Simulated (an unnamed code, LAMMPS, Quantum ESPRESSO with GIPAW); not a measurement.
# P6Al4Li2O22: from melt to NMR spectrum, part 3 of 3

LAMMPS, the unnamed code and Quantum ESPRESSO with GIPAW; PBEsol.

So far. Step 3 (Field gradients): Valence density in the ac plane at fractional y = 0.932, with atoms of P and Al and O within 0.2 Å of it. It is the smooth field of the valence electrons, not physical close to the nuclei.

### 5. Magnetic response

Level of this step: DFT, PBEsol, plane-wave PAW (pslibrary 1.0.0 recipes), scalar-relativistic, GIPAW shieldings (Quantum ESPRESSO with GIPAW).

A weak, long-wave magnetic field induces currents, and the field that they make at each nucleus is its shielding.

The input, nmr.in:

```
&inputgipaw
  job = 'nmr'
  prefix = 'x'
  tmp_dir = './tmp/'
  restart_mode = 'from_scratch'
  verbosity = 'low'
  q_gipaw = 0.01
  spline_ps = .true.
  conv_threshold = 1.0d-12
  use_nmr_macroscopic_shape = .false.
  pawproj(1) = .true.
  pawproj(2) = .true.
  pawproj(3) = .true.
  pawproj(4) = .true.
/
```

Started as:

```console
> mpirun -np 4 gipaw.x -in nmr.in > nmr.out
```

The log of the run:

```text
[banner, memory and clock lines left out]
[a note of our patched build left out]

     Parallelizing q-star over 1 images

     IMPORTANT: XC functional enforced from input :
     Exchange-correlation= PBESOL
                           (   1   4  10   8   0   0   0)
     Any further DFT definition will be discarded
     Please, verify this is what you really want

     Check: negative core charge=   -0.000003
[...]
alpha_pv=     84.0618 eV

     spline_ps is .false., expect some extrapolation errors

     q-space interpolation up to    60.00 Rydberg

     GIPAW job: nmr
     NMR macroscopic correction: no
[...]
Computing the magnetic susceptibility     isolve=0    ethr=  0.1000E-11
     Starting from scratch
     k-point #    1 of     4      pool #  1
[...]
End of magnetic susceptibility calculation

     f-sum rule (1st term):
          -168.3964          0.0043         -0.0124
             0.0044       -168.4212          0.0047
            -0.0105          0.0042       -168.4225

     f-sum rule (2nd term):
            -4.0097         -0.0039          0.0112
            -0.0034         -4.0039         -0.0071
             0.0099         -0.0064         -4.0065

     f-sum rule (should be  -172.4421):
          -172.4061          0.0004         -0.0012
             0.0009       -172.4251         -0.0024
            -0.0006         -0.0022       -172.4290

[... susceptibilities left out ...]
     Contributions to the NMR chemical shifts: -------------------------------

     Macroscopic shape contribution in ppm:                    0.00
             0.0000          0.0000          0.0000
             0.0000          0.0000          0.0000
             0.0000          0.0000          0.0000

     Core contribution in ppm:

     Atom  1  P   pos: (  0.216746  0.889283  0.727558)  core sigma:         907.87
     Atom  2  P   pos: (  0.944784  0.413797  0.392677)  core sigma:         907.87
     Atom  3  P   pos: (  0.593899  0.509257  0.592488)  core sigma:         907.87
     Atom  4  P   pos: (  0.356145  0.442141  0.059161)  core sigma:         907.87
     Atom  5  P   pos: (  0.926570  0.757815  0.189688)  core sigma:         907.87
     Atom  6  P   pos: (  0.833233  0.071356  0.824498)  core sigma:         907.87
     Atom  7  Al  pos: (  0.313574  0.877615  0.083655)  core sigma:         765.91
     Atom  8  Al  pos: (  0.712540  0.437052  0.973773)  core sigma:         765.91
     Atom  9  Al  pos: (  0.571437  0.900630  0.438939)  core sigma:         765.91
     Atom 10  Al  pos: (  0.311300  0.217272  0.433136)  core sigma:         765.91
     Atom 11  Li  pos: (  0.103209  0.458119  0.764462)  core sigma:           0.00
     Atom 12  Li  pos: (  0.686427  0.138221  0.147004)  core sigma:           0.00
     Atom 13  O   pos: (  0.178845  0.692277  0.694513)  core sigma:         270.50
     Atom 14  O   pos: (  0.807525  0.478482  0.550407)  core sigma:         270.50
     Atom 15  O   pos: (  0.559387  0.369502  0.045694)  core sigma:         270.50
     Atom 16  O   pos: (  0.767488  0.857865  0.277025)  core sigma:         270.50
     Atom 17  O   pos: (  0.332914  0.017114  0.619913)  core sigma:         270.50
[...]
Atom 34  O   pos: (  0.855398  0.308631  0.245463)  core sigma:         270.50

     Bare contribution in ppm:

     Atom  1  P   pos: (  0.216746  0.889283  0.727558)  bare sigma:         -39.40
[...]
Atom  2  P   pos: (  0.944784  0.413797  0.392677)  bare sigma:         -39.43
[...]
Atom  3  P   pos: (  0.593899  0.509257  0.592488)  bare sigma:         -39.63
[...]
Atom  4  P   pos: (  0.356145  0.442141  0.059161)  bare sigma:         -40.24
[...]
Atom  5  P   pos: (  0.926570  0.757815  0.189688)  bare sigma:         -39.61
[...]
Atom 10  Al  pos: (  0.311300  0.217272  0.433136)  Total sigma:         531.67
[...]
Al     10    anisotropy:    -36.37    eta:    0.4028
[...]
Atom 11  Li  pos: (  0.103209  0.458119  0.764462)  Total sigma:          80.66
[...]
Li     11    anisotropy:     -9.47    eta:    0.8377
[...]
Atom 12  Li  pos: (  0.686427  0.138221  0.147004)  Total sigma:          81.00
[...]
Li     12    anisotropy:      3.75    eta:    0.9032
[...]
Atom 13  O   pos: (  0.178845  0.692277  0.694513)  Total sigma:         139.59
[...]
O      13    anisotropy:     78.19    eta:    0.0936
[...]
Atom 14  O   pos: (  0.807525  0.478482  0.550407)  Total sigma:         118.08
[...]
O      14    anisotropy:     98.47    eta:    0.1303
[...]
Atom 15  O   pos: (  0.559387  0.369502  0.045694)  Total sigma:         162.84
[...]
O      15    anisotropy:     83.50    eta:    0.0213
[...]
Atom 16  O   pos: (  0.767488  0.857865  0.277025)  Total sigma:         162.85
[...]
O      16    anisotropy:     84.20    eta:    0.0705
[...]
Atom 17  O   pos: (  0.332914  0.017114  0.619913)  Total sigma:         140.52
[...]
O      17    anisotropy:    103.67    eta:    0.3018
[...]
Atom 18  O   pos: (  0.848508  0.281153  0.854906)  Total sigma:         164.65
[...]
O      18    anisotropy:     78.10    eta:    0.1589
[...]
Atom 19  O   pos: (  0.595254  0.553545  0.795640)  Total sigma:         165.06
[...]
O      19    anisotropy:     70.72    eta:    0.3035
[...]
Atom 20  O   pos: (  0.494073  0.335196  0.542266)  Total sigma:         172.35
[...]
O      20    anisotropy:     79.09    eta:    0.3055
[...]
Atom 21  O   pos: (  0.096911  0.324598  0.518496)  Total sigma:         158.80
[...]
O      21    anisotropy:     78.61    eta:    0.3360
[...]
Atom 22  O   pos: (  0.525651  0.668646  0.479773)  Total sigma:         166.97
[...]
O      22    anisotropy:     70.45    eta:    0.2396
[...]
Atom 23  O   pos: (  0.770424  0.941755  0.941775)  Total sigma:         145.30
[...]
O      23    anisotropy:     86.31    eta:    0.1194
[...]
Atom 24  O   pos: (  0.310011  0.924605  0.915233)  Total sigma:         168.46
[...]
O      24    anisotropy:     94.61    eta:    0.1310
[...]
Atom 25  O   pos: (  0.381733  0.651023  0.101386)  Total sigma:         166.80
[...]
O      25    anisotropy:     99.88    eta:    0.1497
[...]
Atom 26  O   pos: (  0.274084  0.344049  0.226383)  Total sigma:         149.84
[...]
O      26    anisotropy:     77.90    eta:    0.4838
[...]
Atom 27  O   pos: (  0.235755  0.358990  0.941453)  Total sigma:         151.52
[...]
O      27    anisotropy:     70.73    eta:    0.0322
[...]
Atom 28  O   pos: (  0.085098  0.893333  0.166397)  Total sigma:         172.39
[...]
O      28    anisotropy:     84.79    eta:    0.1895
[...]
Atom 29  O   pos: (  0.036416  0.032736  0.771175)  Total sigma:         133.66
[...]
O      29    anisotropy:    111.26    eta:    0.0966
[...]
Atom 30  O   pos: (  1.015739  0.610921  0.328595)  Total sigma:         107.60
[...]
O      30    anisotropy:     72.77    eta:    0.1183
[...]
Atom 31  O   pos: (  0.715441  0.034819  0.654527)  Total sigma:         168.72
[...]
O      31    anisotropy:     86.87    eta:    0.3121
[...]
Atom 32  O   pos: (  0.444933  0.035878  0.303576)  Total sigma:         200.38
[...]
O      32    anisotropy:    -32.74    eta:    0.2223
[...]
Atom 33  O   pos: (  0.872458  0.646694  0.021963)  Total sigma:         171.33
[...]
O      33    anisotropy:     76.18    eta:    0.1282
[...]
Atom 34  O   pos: (  0.855398  0.308631  0.245463)  Total sigma:         145.41
[...]
O      34    anisotropy:     68.55    eta:    0.4155
[...]
```

Hardware: 4 MPI ranks of Arm Neoverse V1, shared host.

This build of gipaw.x prints that it isn't audited and that its numbers are no references by themselves.

The f-sum rule, a check on cutoff and mesh, is missed by at most 0.036 electrons on its diagonal, or 0.001 an atom.

### 6. Sites, surroundings and shifts

To read the numbers as a spectroscopist would, each atom is sorted by its first and second neighbours.

The shieldings hold no macroscopic shape term. Neighbours count within bond cut-offs, each next neighbour once, also across a shared edge; Qn counts bridges to any network cation, and angles are those at anions between two network cations; modifiers count anions within a fixed reach (Li 2.6, Na and Ca 3.0, Sr 3.2, Ba 3.4, K 3.45 Å to O), and bonds to H stay out of an anion's mean; (×n) marks like atoms. Qn is a tetrahedron with n bridging anions; a number in brackets is a coordination number. C_Q is for 27Al, 7Li and 17O.

```tsv
atom	surroundings	further	mean bond (Å)	bridge angle (°)	σ_iso (ppm)	span (ppm)	C_Q (MHz)	η_Q
P1	Q3	next 3 Al, 1 P (an anion bridges three)	1.552	144	310.2	200.7	-	-
P2	Q3	next 1 Al, 2 P	1.553	134	311.2	227.8	-	-
P3	Q4	next 3 Al, 1 P	1.536	141	315.3	123.0	-	-
P4	Q3	next 3 Al	1.542	141	300.3	164.8	-	-
P5	Q4	next 3 Al, 1 P	1.543	144	314.0	133.5	-	-
P6	Q3	next 2 Al, 1 P	1.541	149	315.7	194.7	-	-
Al7	Al[4]	next 2 Al, 3 P (an anion bridges three)	1.770	142	503.2	38.8	4.50	0.76
Al8	Al[4]	next 4 P	1.751	133	501.2	40.9	5.02	0.91
Al9	Al[5]	next 2 Al, 4 P (an anion bridges three) (a shared edge)	1.867	154	529.7	93.5	9.31	0.65
Al10	Al[5]	next 2 Al, 4 P (an anion bridges three) (a shared edge)	1.866	143	531.7	41.2	6.11	0.45
Li11	Li[4]	-	2.013	-	80.66	12.1	-0.232	0.70
Li12	Li[5]	-	2.084	-	81.00	4.9	0.125	0.73
O13	non-bridging P-O	near 1 Li	1.485	-	139.6	80.6	-5.32	0.23
O14	bridging P-O-P	-	1.602	142	118.1	102.8	-8.94	0.32
O15	bridging Al-O-P	near 1 Li	1.662	122	162.8	84.1	-5.79	0.55
O16	bridging Al-O-P	near 1 Li	1.698	158	162.8	86.2	-6.93	0.23
O17	O on 3 (AlAlP)	-	1.901	-	140.5	114.1	-6.85	0.69
O18	bridging Al-O-P	near 1 Li	1.647	132	164.6	82.2	-6.43	0.36
O19	bridging Al-O-P	-	1.647	128	165.1	77.9	-6.28	0.24
O20	bridging Al-O-P	-	1.644	152	172.4	87.1	-6.86	0.16
O21	bridging Al-O-P	near 1 Li	1.700	128	158.8	87.4	-6.76	0.27
O22	bridging Al-O-P	-	1.631	141	167.0	76.1	-6.50	0.17
O23	non-bridging P-O	near 1 Li	1.486	-	145.3	89.7	-5.20	0.24
O24	bridging Al-O-P	-	1.656	136	168.5	98.7	-7.05	0.21
O25	bridging Al-O-P	-	1.650	152	166.8	104.9	-6.93	0.14
O26	bridging Al-O-P	-	1.665	148	149.8	90.5	-6.76	0.05
O27	non-bridging P-O	near 1 Li	1.483	-	151.5	71.5	-5.10	0.20
O28	bridging Al-O-P	-	1.652	137	172.4	90.2	-6.67	0.21
O29	bridging P-O-P	-	1.591	153	133.7	114.8	-9.55	0.18
O30	bridging P-O-P	-	1.607	131	107.6	75.6	-8.71	0.45
O31	bridging Al-O-P	-	1.644	163	168.7	95.9	-7.36	0.15
O32	O on 3 (AlAlAl)	near 1 Li	1.846	-	200.4	35.2	3.13	0.68
O33	bridging Al-O-P	-	1.631	149	171.3	79.4	-6.84	0.32
O34	non-bridging P-O	near 1 Li	1.474	-	145.4	78.0	-4.99	0.14
```

Gathered by surroundings (P_Q = |C_Q| (1 + η²/3)^½):

```tsv
nucleus	surroundings	atoms	scale	mean (ppm)	range (ppm)	mean P_Q (MHz)
31P	Q3	4	σ_iso	309.3	300.3 to 315.7	-
31P	Q4	2	σ_iso	314.6	314.0 to 315.3	-
27Al	Al[4]	2	σ_iso	502.2	501.2 to 503.2	5.30
27Al	Al[5]	2	σ_iso	530.7	529.7 to 531.7	8.13
7Li	Li[4]	1	σ_iso	80.66	-	0.251
7Li	Li[5]	1	σ_iso	81.00	-	0.136
17O	bridging P-O-P	3	σ_iso	119.8	107.6 to 133.7	9.23
17O	O on 3 (AlAlP)	1	σ_iso	140.5	-	7.37
17O	non-bridging P-O	4	σ_iso	145.5	139.6 to 151.5	5.19
17O	bridging Al-O-P	13	σ_iso	165.5	149.8 to 172.4	6.78
17O	O on 3 (AlAlAl)	1	σ_iso	200.4	-	3.37
```

### 7. Summary of results

- non-bridging anions per network cation: 0.40
- 31P in Q3: 4 atoms, mean σ_iso 309.3 ppm
- 31P in Q4: 2 atoms, mean σ_iso 314.6 ppm
- 27Al, Al with 4 neighbours: 2 atoms, mean σ_iso 502.2 ppm, mean P_Q 5.30 MHz
- 27Al, Al with 5 neighbours: 2 atoms, mean σ_iso 530.7 ppm, mean P_Q 8.13 MHz
- 7Li, Li with 4 neighbours: 1 atom, mean σ_iso 80.66 ppm, mean P_Q 0.25 MHz
- 7Li, Li with 5 neighbours: 1 atom, mean σ_iso 81.00 ppm, mean P_Q 0.14 MHz
- 17O, bridging P-O-P: 3 atoms, mean σ_iso 119.8 ppm, mean P_Q 9.23 MHz
- 17O, O on 3 (AlAlP): 1 atom, mean σ_iso 140.5 ppm, mean P_Q 7.37 MHz
- 17O, non-bridging P-O: 4 atoms, mean σ_iso 145.5 ppm, mean P_Q 5.19 MHz
- 17O, bridging Al-O-P: 13 atoms, mean σ_iso 165.5 ppm, mean P_Q 6.78 MHz
- 17O, O on 3 (AlAlAl): 1 atom, mean σ_iso 200.4 ppm, mean P_Q 3.37 MHz

In words: The 34 atoms fall into 11 classes of surroundings; 31P covers σ_iso 300.3 to 315.7 ppm over Q3 and Q4. The mean 31P shift (read from the shieldings) falls with the number of bridging anions, by 5 ppm per bridge from Q3 to Q4, the order on which Qn assignments rest, though the sites also differ in their next neighbours, which move the shift too. Higher coordination shields Al: the mean shift (read from the shieldings) drops by 29 ppm for each further neighbour. Non-bridging oxygens have smaller couplings than bridging ones (mean P_Q 5.2 against 7.2 MHz), as their bonds to the modifiers are more ionic. The cell shrank by 6.4 % in volume. The shares of structural units belong to this one small cell, cooled at 50 K/ps, and are not those of a real glass; strain and the lack of motion tend to raise C_Q of tetrahedral and modifier sites. In tests on four oxide crystals this set-up gave field gradients 4 to 9 % above those of a second PAW code at oxygen, and 6 % below at Al in corundum. The k mesh (2×2×2, shifted) is coarse and was not converged for this cell.

[Banner, clock, file and message-heading lines were taken out of the pw.x and gipaw.x logs.]

[Logs are printed without paths, hosts, clocks, repeated set-up lines and the standing remarks that a program may print on its own settings, such as how far it seeks lower states.]

[Hosts, paths, dates, database ids (printed as entryN), source tags and the programs' standing remarks are cut or masked in the printed files.]

[Where a shifted k mesh is named, it is that of the shielding runs; field gradients and relaxations by the unnamed code can have run on the unshifted mesh.]

[This study's Quantum ESPRESSO runs used a patched development version (8.0dev).]
